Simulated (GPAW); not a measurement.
Entries from a set of simulations; values are calculated unless marked as measured.

### 1T-SbSBr monolayer in an electric field

The cell holds 3 atoms: 1 Br, 1 Sb and 1 S. Cell: a = 3.987 Å, b = 3.987 Å, c = 17.312 Å, α = 90.0°, β = 90.0°, γ = 120.0°. Vacuum lies along c.

* method: GPAW, PAW setups; slab in vacuum (and 2 further levels or steps)
* program: GPAW 26.7.0
* settings of one run: mode pw, cutoff 400 eV, PBE, k mesh (9, 9), fermi-dirac smearing, smearing width 0.05 eV, nbands 160, dipole on, probe 4.8 Å, vac 7 Å
* cost: 10 runs, 26 min in all on 1 thread of Arm Neoverse N1, shared host (the runs of this entry)
* notes: The levels nearest the Fermi level on the mesh lie 1.36 eV apart, so the slab is gapped there: the smearing puts the Fermi level inside the gap, and from either face the ionisation energy is the work function plus 0.73 eV. Both are Kohn-Sham levels on the mesh, and semilocal gaps are too small, so the affinity tends to come out too large and the ionisation energy too small. The relaxation of atoms and cell ran in a fully periodic cell without the dipole layer, so the atoms of this polar layer felt a small spurious field. The layer’s cell and atoms come from the relaxation; spin-orbit coupling and temperature are left out.
* work function, upper and lower face (Fermi level placed in the gap by the smearing): 5.413 and 5.521 eV
* ionisation energy from the upper face (highest filled level on the mesh): 6.14 eV
* electron affinity from the upper face (lowest empty Kohn-Sham level on the mesh): 4.78 eV
* dipole along the normal: 0.00800 e Å
* induced dipole per field: 0.384 e Å per V/Å
* out-of-plane polarisability per area, α/(ε0 A): 5.05 Å

The field induces 0.384 e Å per V/Å, a polarisable thickness α/(ε0 A) of 5.05 Å beside 3.31 Å between the outermost nuclei. A perfect conductor would give the distance between its two image planes; a dielectric of thickness t gives t(1 - 1/ε). The two faces differ by 0.11 eV, the step that the slab's dipole makes (e p/(ε0 A) gives 0.11 eV), so the dipole layer is needed.

[Hosts, paths, dates, database ids (printed as entryN), source tags and the programs' standing remarks are cut or masked in the printed files.]
